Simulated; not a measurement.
# Minibands of CdI2/GeI2 superlattices, part 3 of 4

Wanted: band edges and complex bands along the stacking of CdI2/GeI2. The crystals are CdI2 1T layers and GeI2 1T layers, on a common net of side 4.25 Å (-0.7 % and +0.0 % against typed lattice constants near PBE's). Layer spacings come from each crystal relaxed along the normal on that net, and the joins take the mean spacing. The stacks are then relaxed. The first steps treat the bulk crystals alone.

PBE+D3(BJ) DFT, plane waves, PAW files (the session's first sound run).

So far, gap on path (eV): step 3 (the bulk crystal and its band edges, strain -0.007, crystal CdI2 1T layers) 2.29; step 5 (band edges, strain 0, crystal GeI2 1T layers) 1.89.

## 7. Band edges of the superlattice, atomic layers of each crystal 3×12

This step: PBE DFT, plane waves, PAW files.

The band edges of this cell are searched, off the mesh as well. The next step's energy window follows from its gap.

input.yaml reads:

```yaml
crystal:
  lattice:
    - [4.25, 0.0, 0.0]
    - [-2.125, 3.6806079661, 0.0]
    - [0.0, 0.0, 34.0247727073]
  atoms:
    - { symbol: I, position: [0.3333333333, 0.6666666667, 0.0] }
    - { symbol: Cd, position: [0.0, 0.0, 0.0507500413] }
    - { symbol: I, position: [0.6666666667, 0.3333333333, 0.1015000827] }
    - { symbol: I, position: [0.3333333333, 0.6666666667, 0.1998234793] }
    - { symbol: Ge, position: [0.0, 0.0, 0.2509190597] }
    - { symbol: I, position: [0.6666666667, 0.3333333333, 0.3020146401] }
    - { symbol: I, position: [0.3333333333, 0.6666666667, 0.3997108004] }
    - { symbol: Ge, position: [0.0, 0.0, 0.4508063808] }
    - { symbol: I, position: [0.6666666667, 0.3333333333, 0.5019019612] }
    - { symbol: I, position: [0.3333333333, 0.6666666667, 0.5995981215] }
    - { symbol: Ge, position: [0.0, 0.0, 0.6506937019] }
    - { symbol: I, position: [0.6666666667, 0.3333333333, 0.7017892823] }
    - { symbol: I, position: [0.3333333333, 0.6666666667, 0.7994854426] }
    - { symbol: Ge, position: [0.0, 0.0, 0.850581023] }
    - { symbol: I, position: [0.6666666667, 0.3333333333, 0.9016766034] }
kpoints:
  mp_grid: { grid: [8, 8, 2] }
  band_path: { path: [VBM, CBM], npoints: 24 }
scf:
  occupations: { method: fixed }
  max_iter: 120
hamiltonian:
  xc: pbe
output:
  eigenvalues: true
  write_potential: true
  write_density: true
  volumetric_format: npy
  elf: true
```

Started as:

```console
$ dft run input.yaml --threads 4 --pin off --max-ram 10240MiB --backend cpu --events-out ev --progress --plain --runs-dir out
```

Numbers of over 12 decimals in the logs are rounded to 6 here.

Output:

```text
[...]
Crystal: 15 atoms, lattice volume = 532.235 Å³
Basis set: ecut = 420 eV, 10379 PW (Γ)
Bands: 148, of which v1, the nominal top of the filled ones, is band 123 counted from 1 (122 counted from 0)
Symmetry: 12 space group operations
[...]
k-points: 20 of 128
[...]
SCF iter   1: F=—  HF=-100569.181578 eV  |F-HF|=—  |Δ(HF+E_count)|=         —  Δρ=7.43e-4  dr2=1.03e-2  ethr=1.77e-3  ⟨swp⟩=5.0  Hψ=9116  notcnv=0  defer=440
[...]
SCF iter   8: F=-100569.182683 eV  HF=-100569.182683 eV  |F-HF|=3.93e-8  |Δ(HF+E_count)|=   3.42e-7  Δρ=3.10e-6  dr2=6.13e-8  ethr=4.07e-11  ⟨swp⟩=14.1  Hψ=16555  notcnv=0
SCF 1 converged in 8 iterations: F = -100569.182683 eV  dr2 = 6.13e-8
[...]
SCF converged after 8 iterations
Free energy (F): -100569.182683 eV
[...]
Internal energy: -100569.182683 eV  (E = F + TS)
E sigma→0 (E₀):  -100569.182683 eV
Fermi energy:    5.949361 eV
[...]
--- Band table (eV; the first three rows and the last of 20) ---
  k-point 0: bands = [... 119 lower, 5.3991, 5.5855, 5.6929, 5.9093, 7.8688, 7.9640, 7.9985, 8.1145, ... 21 higher]
  k-point 1: bands = [... 119 lower, 5.3991, 5.4071, 5.7838, 5.8837, 7.8957, 7.9060, 8.0473, 8.0966, ... 21 higher]
  k-point 2: bands = [... 119 lower, 5.7503, 5.8215, 5.8920, 5.9421, 8.2122, 8.3111, 8.3569, 8.5057, ... 21 higher]
  k-point 19: bands = [... 119 lower, 5.3285, 5.4553, 5.6407, 5.7376, 8.4172, 9.0264, 9.1352, 9.2204, ... 21 higher]
```

The job ended after 7.8 min (4 threads of Arm Neoverse N1, shared host; peak memory 2.9 GiB; 31 min of CPU time).

This step gave:

* free energy: -100569.1827 eV
* gap on the k-mesh: 1.919 eV
* gap on path: 1.917 eV, by band count; negative where bands overlap
* edge places on path: 0, 0.2761 1/A along the path

Electronic bands along the path, in eV, zero at the Fermi level (highest filled level under fixed occupations); v1 is the highest filled band, c1 the lowest empty one:

| point | v4 | v3 | v2 | v1 | c1 | c2 | c3 | c4 |
| --- | --- | --- | --- | --- | --- | --- | --- | --- |
| VBM | -0.21 | -0.15 | -0.07 | 0.00 | 2.32 | 2.37 | 2.56 | 2.66 |
| halfway | -0.41 | -0.18 | -0.11 | -0.01 | 2.18 | 2.20 | 2.31 | 2.35 |
| CBM | -0.55 | -0.36 | -0.26 | -0.04 | 1.92 | 2.01 | 2.05 | 2.17 |

ELF in the ca plane at fractional y = 0.000, with atoms of Cd and Ge within 0.2 Å of it. It is the smooth field of the valence electrons, not physical close to the nuclei.

Values, 6 rows by 16 columns, each cell a mean:
```
0.14 0.51 0.36 0.11 0.03 0.01 0.07 0.29 0.24 0.36 0.11 0.03 0.02 0.08 0.34 0.22
0.40 0.18 0.21 0.48 0.28 0.09 0.46 0.39 0.33 0.34 0.48 0.22 0.14 0.48 0.36 0.34
0.68 0.20 0.38 0.72 0.52 0.18 0.72 0.63 0.14 0.45 0.73 0.41 0.28 0.73 0.56 0.12
0.65 0.19 0.34 0.70 0.48 0.17 0.70 0.58 0.17 0.41 0.71 0.38 0.25 0.71 0.51 0.15
0.29 0.23 0.21 0.34 0.19 0.06 0.32 0.33 0.38 0.35 0.34 0.15 0.09 0.34 0.33 0.38
0.14 0.60 0.42 0.09 0.02 0.01 0.04 0.30 0.17 0.35 0.08 0.01 0.01 0.05 0.34 0.14
```
Columns run along c (16.0 Å, from fractional 0.00 to 0.47 of the cell), rows up along a (4.3 Å). Atoms in or near the plane, at fractional coordinates: Cd at (0.05, 0.00), Ge at (0.25, 0.00), Ge at (0.45, 0.00).

Valence density in the ca plane at fractional y = 0.000, with atoms of Cd and Ge within 0.2 Å of it. It is the smooth field of the valence electrons, not physical close to the nuclei.

Ten steps, logarithmic in the rise over the least value, from '0' (0 e/Å³) to '9' (38 e/Å³), each cell a mean:
```
00258862000000000000015874100000000000002587
00135531000000000000012331100000000000001232
00011110000000000000001110000000000000000111
00000000000000000000000000000000000000000000
11000000111000000011100000011100000001100000
11000000111000000011100000011100000011110000
10000000011000000011000000001000000001100000
00000000000000000000000000000000000000000000
00013321000000000000001111000000000000001111
00146642000000000000013552100000000000001465
00268863000000000000015994100000000000002798
```
Columns run along c (16.0 Å, from fractional 0.00 to 0.47 of the cell), rows up along a (4.3 Å). Atoms in or near the plane, at fractional coordinates: Cd at (0.05, 0.00), Ge at (0.25, 0.00), Ge at (0.45, 0.00).

Electrostatic potential energy in the ca plane at fractional y = 0.000, with atoms of Cd and Ge within 0.2 Å of it. With pseudopotentials it is smooth inside the atoms' cores, unlike the true potential.

Values in eV, 6 rows by 16 columns, each cell a mean:
```
  5 -18 -11   9  11  11  11   3 -23  -7  10  11  11  10  -1 -24
  8   2   5   9  10  11   9   8   2   6   9  11  11   9   7   2
  6   9   9   5   9  11   6   7  10   8   5  10  10   6   8  10
  7   9   8   6   9  11   7   7   9   8   6  10  10   7   8   9
  8  -3   1   9  11  11  10   7  -4   4   9  11  11  10   6  -5
  4 -21 -13   9  11  11  11   1 -26 -10  10  11  11  10  -4 -26
```
Columns run along c (16.0 Å, from fractional 0.00 to 0.47 of the cell; values clipped at the 3rd and 97th percentile), rows up along a (4.3 Å). Atoms in or near the plane, at fractional coordinates: Cd at (0.05, 0.00), Ge at (0.25, 0.00), Ge at (0.45, 0.00).

The searched edges give 1.92 eV, against 1.92 eV on the mesh.

## 8. Minibands and complex bands along the stacking, atomic layers of each crystal 3×12, gap between the searched band edges 1.91714 eV

This step: PBE DFT, plane waves, PAW files; complex bands by layer matching along the plane's normal.

The whole cell is now the period, so open channels are minibands and Im kz is the decay through the stack.

Changes to input.yaml since step 7:

```diff
@@ -23,3 +23,2 @@
   mp_grid: { grid: [8, 8, 2] }
-  band_path: { path: [VBM, CBM], npoints: 24 }
 scf:
@@ -31,5 +30,6 @@
   eigenvalues: true
-  write_potential: true
-  write_density: true
-  volumetric_format: npy
-  elf: true
+  transmission:
+    leads: [[0, 0]]
+    kpoints: [[0.0, 0.0], [0.1615, -0.1615]]
+    e_range: [-1.5, 3.42]
+    de: 0.07
```

Output:

```text
[...]
Crystal: 15 atoms, lattice volume = 532.235 Å³
Basis set: ecut = 420 eV, 10379 PW (Γ)
Bands: 148, of which v1, the nominal top of the filled ones, is band 123 counted from 1 (122 counted from 0)
Symmetry: 12 space group operations
[...]
k-points: 20 of 128
[...]
SCF iter   1: F=—  HF=-100569.181578 eV  |F-HF|=—  |Δ(HF+E_count)|=         —  Δρ=7.43e-4  dr2=1.03e-2  ethr=1.77e-3  ⟨swp⟩=5.0  Hψ=9116  notcnv=0  defer=440
[...]
SCF iter   8: F=-100569.182683 eV  HF=-100569.182683 eV  |F-HF|=3.93e-8  |Δ(HF+E_count)|=   3.42e-7  Δρ=3.10e-6  dr2=6.13e-8  ethr=4.07e-11  ⟨swp⟩=14.1  Hψ=16555  notcnv=0
SCF 1 converged in 8 iterations: F = -100569.182683 eV  dr2 = 6.13e-8
[...]
transmission: 42 of 84 steps passed
transmission: 84 of 84 steps passed
SCF converged after 8 iterations
Free energy (F): -100569.182683 eV
[...]
Internal energy: -100569.182683 eV  (E = F + TS)
E sigma→0 (E₀):  -100569.182683 eV
Fermi energy:    5.949361 eV
[...]
--- Band table (eV; the first three rows and the last of 20) ---
  k-point 0: bands = [... 119 lower, 5.3991, 5.5855, 5.6929, 5.9093, 7.8688, 7.9640, 7.9985, 8.1145, ... 21 higher]
  k-point 1: bands = [... 119 lower, 5.3991, 5.4071, 5.7838, 5.8837, 7.8957, 7.9060, 8.0473, 8.0966, ... 21 higher]
  k-point 2: bands = [... 119 lower, 5.7503, 5.8215, 5.8920, 5.9421, 8.2122, 8.3111, 8.3569, 8.5057, ... 21 higher]
  k-point 19: bands = [... 119 lower, 5.3285, 5.4553, 5.6407, 5.7376, 8.4172, 9.0264, 9.1352, 9.2204, ... 21 higher]
--- Transmission ---
  basis      : 139 plane waves across, 42 finite elements along
  points     : 2, as listed
  energies   : 71 from -1.500000 to 3.400000 eV about the Fermi level, 0.070000 eV apart; the leads are filled to 0.959713 eV, and channels, transmission and decay are at 0.950000 eV
  crystal 0  : I10Cd1Ge4, at the sites [0, 0], period 34.0248 Å: whole cells are its period
    offset         : up to 0.0000 Å between an atom of the period and one for which it stands
    channels       : 0.000000e0 a spin
    conductance    : none, the energies end too early or step too widely for 300 K: set another output.transmission.e_range or a lower de, or, where they end at an eighth of basis.ecutwfc, a higher one
    slowest decay  : 0.2873 /Å at (0.0000, 0.0000)
```

Wall time 90 s (4 threads); peak memory 2.4 GiB; 5.9 min of CPU time.

Numbers from this step:

```
decay constant at the filling level, zone centre          : 0.2873 Å⁻¹
decay constant at the filling level, slowest listed point : 0.2873 Å⁻¹
```

Lower lead, k parallel (0, 0); values up to 0.5297 1/Å, a degenerate pair printed once or twice; energies at which all values exceed this have no row. Table of Im kz of the slowest decaying states by energy, zero at the highest filled level on the SCF mesh:

| energy (eV) | decay 1 (Å⁻¹) | decay 2 (Å⁻¹) |
| --- | --- | --- |
| -1.50 | - | - |
| -1.36 | 0.0196 | 0.400 |
| -1.15 | 0.139 | - |
| -1.01 | 0.0525 | - |
| -0.80 | 0.182 | - |
| -0.66 | 0.305 | - |
| -0.52 | 0.332 | - |
| -0.31 | 0.0230 | 0.449 |
| -0.17 | 0.486 | - |
| -0.03 | 0.0421 | 0.512 |
| 0.04 | 0.109 | 0.522 |
| 0.18 | 0.171 | - |
| 0.39 | 0.225 | - |
| 0.53 | 0.250 | - |
| 0.67 | 0.268 | - |
| 0.88 | 0.284 | - |
| 1.02 | 0.289 | - |
| 1.23 | 0.284 | - |
| 1.37 | 0.273 | - |
| 1.51 | 0.253 | 0.521 |
| 1.72 | 0.198 | 0.497 |
| 1.86 | 0.118 | 0.476 |
| 2.07 | 0.436 | - |
| 2.21 | 0.0991 | 0.399 |
| 2.42 | 0.189 | 0.307 |
| 2.56 | 0.140 | 0.200 |
| 2.70 | 0.112 | 0.184 |
| 2.91 | 0.269 | 0.337 |
| 3.05 | 0.293 | 0.379 |
| 3.26 | 0.316 | 0.418 |
| 3.40 | 0.326 | 0.435 |

Lower lead, k parallel (0.1615, -0.1615); values up to 0.5297 1/Å, a degenerate pair printed once or twice; energies at which all values exceed this have no row. Im kz of the slowest decaying states against energy, zero at the highest filled level on the SCF mesh:

| energy (eV) | decay 1 (Å⁻¹) | decay 2 (Å⁻¹) | decay 3 (Å⁻¹) |
| --- | --- | --- | --- |
| -1.430 | 0.213 | 0.225 | - |
| -1.220 | 0.053 | 0.170 | 0.201 |
| -1.010 | 0.0546 | 0.271 | - |
| -0.800 | 0.0249 | 0.0614 | 0.286 |
| -0.590 | 0.103 | 0.202 | 0.277 |
| -0.380 | 0.153 | 0.235 | 0.324 |
| -0.170 | 0.0886 | 0.181 | 0.393 |
| -0.030 | 0.0921 | 0.213 | 0.424 |
| 0.180 | 0.212 | 0.279 | 0.458 |
| 0.390 | 0.269 | 0.307 | 0.481 |
| 0.600 | 0.300 | 0.326 | 0.496 |
| 0.810 | 0.311 | 0.347 | 0.506 |
| 1.020 | 0.309 | 0.368 | 0.509 |
| 1.230 | 0.297 | 0.386 | 0.508 |
| 1.370 | 0.286 | 0.395 | 0.505 |
| 1.580 | 0.267 | 0.401 | 0.495 |
| 1.790 | 0.239 | 0.400 | 0.481 |
| 2.000 | 0.197 | 0.393 | 0.460 |
| 2.210 | 0.114 | 0.378 | 0.431 |
| 2.420 | 0.354 | 0.389 | - |
| 2.630 | 0.0328 | 0.315 | 0.321 |
| 2.770 | 0.102 | 0.230 | 0.274 |
| 2.980 | 0.0349 | 0.128 | 0.198 |
| 3.190 | 0.298 | 0.302 | - |
| 3.400 | 0.175 | 0.337 | 0.365 |

At the listed wavevectors the last open channel is at -0.17 eV and the next at +1.93 eV on the grid. At +0.95 eV, the grid energy nearest the filling level (the middle of the gap on the SCF mesh), the slowest state at the listed wavevectors decays with κ = 0.287 Å⁻¹, its amplitude falling by e over 3.5 Å.

## 9. Relaxing the interfaces, stack CdI2 6 / GeI2 3, atomic layers of each crystal 6×3

This step: PBE+D3(BJ) DFT, plane waves, PAW files.

System of this step: CdI2 (6) / GeI2 (3). The cell holds 9 atoms: 6 I, 2 Cd and 1 Ge. Cell: a = 4.250 Å, b = 4.250 Å, c = 20.442 Å, α = 90.0°, β = 90.0°, γ = 120.0°. Regions: 0: CdI2, 6 atoms (4 I and 2 Cd); 1: GeI2, 3 atoms (2 I and 1 Ge). The structure's axis is c.

The stack is relaxed at a fixed cell, since the spacings at the joins were only estimated. The total length stays as laid.

input.yaml reads:

```yaml
crystal:
  lattice:
    - [4.25, 0.0, 0.0]
    - [-2.125, 3.6806079661, 0.0]
    - [0.0, 0.0, 20.4417007386]
  atoms:
    - { symbol: I, position: [0.3333333333, 0.6666666667, 0.0] }
    - { symbol: Cd, position: [0.0, 0.0, 0.084472356] }
    - { symbol: I, position: [0.6666666667, 0.3333333333, 0.1689447119] }
    - { symbol: I, position: [0.3333333333, 0.6666666667, 0.3336459193] }
    - { symbol: Cd, position: [0.0, 0.0, 0.4181182753] }
    - { symbol: I, position: [0.6666666667, 0.3333333333, 0.5025906312] }
    - { symbol: I, position: [0.3333333333, 0.6666666667, 0.6662478173] }
    - { symbol: Ge, position: [0.0, 0.0, 0.7512953156] }
    - { symbol: I, position: [0.6666666667, 0.3333333333, 0.836342814] }
kpoints:
  mp_grid: { grid: [8, 8, 2] }
scf:
  occupations: { method: fixed }
  max_iter: 120
hamiltonian:
  xc: pbe
  dispersion: d3bj
output:
  eigenvalues: false
  forces: true
relax:
  f_tol: 0.02
  max_steps: 40
```

Output:

```text
[...]
Crystal: 9 atoms, lattice volume = 319.761 Å³
Basis set: ecut = 420 eV, 6219 PW (Γ), exchange–correlation on 60×60×288 points (8 copies of the dense FFT grid, shifted against one another)
Bands: 94, of which v1, the nominal top of the filled ones, is band 78 counted from 1 (77 counted from 0)
Symmetry: 12 space group operations
[...]
k-points: 20 of 128
[...]
SCF iter   1: F=—  HF=-65888.683078 eV  |F-HF|=—  |Δ(HF+E_count)|=         —  Δρ=6.84e-4  dr2=8.72e-3  ethr=1.77e-3  ⟨swp⟩=5.0  Hψ=5518  notcnv=0  defer=264
[...]
SCF iter   6: F=-65888.683225 eV  HF=-65888.683225 eV  |F-HF|=5.08e-7  |Δ(HF+E_count)|=   1.99e-6  Δρ=1.22e-5  dr2=7.89e-7  ethr=2.91e-9  ⟨swp⟩=3.0  Hψ=6129  notcnv=0
SCF 1 converged in 6 iterations: F = -65888.683225 eV  dr2 = 7.89e-7
[...]
relax step   1: F+E_penalty+E_count = -65888.68322471 eV  Δ(F+E_penalty+E_count) = +0.000e0 eV  max|allowed force component| = 3.834e-3 eV/Å  Δτ_max = 0.0000 Å  (6 SCF iters, dr2 threshold 1.00e-5 eV, accepted)
[...]
SCF iter   3: F=-65888.683225 eV  HF=-65888.683225 eV  |F-HF|=1.17e-7  |Δ(HF+E_count)|=   1.37e-7  Δρ=3.52e-6  dr2=6.42e-8  ethr=6.41e-11  ⟨swp⟩=4.0  Hψ=5137  notcnv=0
SCF 2 converged in 3 iterations: F = -65888.683225 eV  dr2 = 6.42e-8
relax step   2: F+E_penalty+E_count = -65888.68322540 eV  Δ(F+E_penalty+E_count) = -6.949e-7 eV  max|allowed force component| = 3.904e-3 eV/Å  Δτ_max = 0.0000 Å  (3 SCF iters, accepted)
SCF converged after 3 iterations
Free energy (F): -65888.683225 eV
[...]
Internal energy: -65888.683225 eV  (E = F + TS)
E sigma→0 (E₀):  -65888.683225 eV
Fermi energy:    6.345985 eV
[...]
--- Forces (eV/Å), atoms counted from 1 ---
  atom   1  I     -0.00000000     0.00000000    -0.00242328
  atom   2  Cd     0.00000000     0.00000000     0.00245415
  atom   3  I     -0.00000000    -0.00000000     0.00158647
  atom   4  I      0.00000000     0.00000000    -0.00158647
  atom   5  Cd    -0.00000000    -0.00000000    -0.00245415
  atom   6  I      0.00000000    -0.00000000     0.00242328
  atom   7  I      0.00000000    -0.00000000     0.00390371
  atom   8  Ge     0.00000000    -0.00000000     0.00000000
  atom   9  I      0.00000000     0.00000000    -0.00390371
  max |Σ_I F_I| component: 9.25e-18 eV/Å
--- Relaxed structure (2 steps of the walk, 2 accepted, 0 SCFs on fresh bases) ---
  F+E_penalty+E_count = -65888.68322540 eV   max|allowed force component| = 3.904e-3 eV/Å
  atoms:
    - { symbol: I, position: [0.333333, 0.666667, 2.2222210183109322e-11] }
    - { symbol: Cd, position: [0.0, 0.0, 0.084472] }
    - { symbol: I, position: [0.666667, 0.333333, 0.168945] }
    - { symbol: I, position: [0.333333, 0.666667, 0.333646] }
    - { symbol: Cd, position: [0.0, 0.0, 0.418118] }
    - { symbol: I, position: [0.666667, 0.333333, 0.502591] }
    - { symbol: I, position: [0.333333, 0.666667, 0.666248] }
    - { symbol: Ge, position: [0.0, 0.0, 0.751295] }
    - { symbol: I, position: [0.666667, 0.333333, 0.836343] }
[...]
```

Wall time 16 s (4 threads); peak memory 1.1 GiB; 63 s of CPU time.

No atom moved by 0.005 Å in the relaxation.

Numbers from this step:

```
free energy  : -65888.6832 eV
Fermi energy : 6.346 eV
```

The largest force component on a free atom ends at 0.0039 eV/Å.

## 10. Band edges of the superlattice, atomic layers of each crystal 6×3

This step: PBE DFT, plane waves, PAW files.

Another period, with its own band edges.

Changes to input.yaml since step 9:

```diff
@@ -17,2 +17,3 @@
   mp_grid: { grid: [8, 8, 2] }
+  band_path: { path: [VBM, CBM], npoints: 24 }
 scf:
@@ -22,8 +23,6 @@
   xc: pbe
-  dispersion: d3bj
 output:
-  eigenvalues: false
-  forces: true
-relax:
-  f_tol: 0.02
-  max_steps: 40
+  eigenvalues: true
+  write_potential: true
+  write_density: true
+  volumetric_format: npy
```

Output:

```text
[...]
Crystal: 9 atoms, lattice volume = 319.761 Å³
Basis set: ecut = 420 eV, 6219 PW (Γ)
Bands: 94, of which v1, the nominal top of the filled ones, is band 78 counted from 1 (77 counted from 0)
Symmetry: 12 space group operations
[...]
k-points: 20 of 128
[...]
SCF iter   1: F=—  HF=-65885.777864 eV  |F-HF|=—  |Δ(HF+E_count)|=         —  Δρ=6.87e-4  dr2=8.69e-3  ethr=1.77e-3  ⟨swp⟩=5.0  Hψ=5827  notcnv=0  defer=266
[...]
SCF iter   7: F=-65885.777502 eV  HF=-65885.777502 eV  |F-HF|=1.19e-9  |Δ(HF+E_count)|=   2.01e-7  Δρ=4.20e-6  dr2=7.61e-8  ethr=6.41e-11  ⟨swp⟩=12.5  Hψ=10120  notcnv=0
SCF 1 converged in 7 iterations: F = -65885.777502 eV  dr2 = 7.61e-8
[...]
SCF converged after 7 iterations
Free energy (F): -65885.777502 eV
[...]
Internal energy: -65885.777502 eV  (E = F + TS)
E sigma→0 (E₀):  -65885.777502 eV
Fermi energy:    6.346070 eV
[...]
--- Band table (eV; the first three rows and the last of 20) ---
  k-point 0: bands = [... 74 lower, 5.8300, 5.9059, 5.9059, 5.9591, 8.4214, 8.7203, 9.0369, 9.0369, ... 12 higher]
  k-point 1: bands = [... 74 lower, 5.8230, 5.9094, 5.9094, 6.1390, 8.3399, 8.8442, 9.0369, 9.0369, ... 12 higher]
  k-point 2: bands = [... 74 lower, 5.8046, 5.8242, 5.9152, 6.3305, 8.7391, 9.0960, 9.2283, 9.3813, ... 12 higher]
  k-point 19: bands = [... 74 lower, 5.2065, 5.5525, 5.6302, 6.0149, 8.7422, 9.0625, 9.8299, 10.0148, ... 12 higher]
```

Elapsed: 1.8 min, on 4 threads; peak memory 1.1 GiB; 7.1 min of CPU time.

This step gave:

| Quantity | Value |
| --- | --- |
| free energy | -65885.7775 eV |
| gap on the k-mesh | 1.902 eV |
| gap on path | 1.880 eV, by band count; negative where bands overlap |
| edge places on path | 0, 0.6585 1/A along the path |

Electronic bands along the path, in eV, zero at the Fermi level (highest filled level under fixed occupations); # counts the bands kept:

| point | #26 | #27 | #28 | #29 | #30 | #31 | #32 | #33 |
| --- | --- | --- | --- | --- | --- | --- | --- | --- |
| VBM | -0.63 | -0.57 | -0.56 | 0.02 | 2.59 | 2.77 | 2.92 | 3.14 |
| halfway | -0.78 | -0.68 | -0.56 | -0.42 | 2.36 | 2.67 | 2.98 | 3.38 |
| CBM | -0.90 | -0.79 | -0.70 | -0.58 | 1.90 | 2.16 | 2.95 | 3.54 |

The searched edges give 1.88 eV, under the 1.90 eV of the mesh, which misses an edge.

(Part 3 of 4 ends here.)

[Logs are printed without paths, hosts, clocks, repeated set-up lines and the standing remarks that a program may print on its own settings, such as how far it seeks lower states.]

[Hosts, paths, dates, database ids (printed as entryN), source tags and the programs' standing remarks are cut or masked in the printed files.]
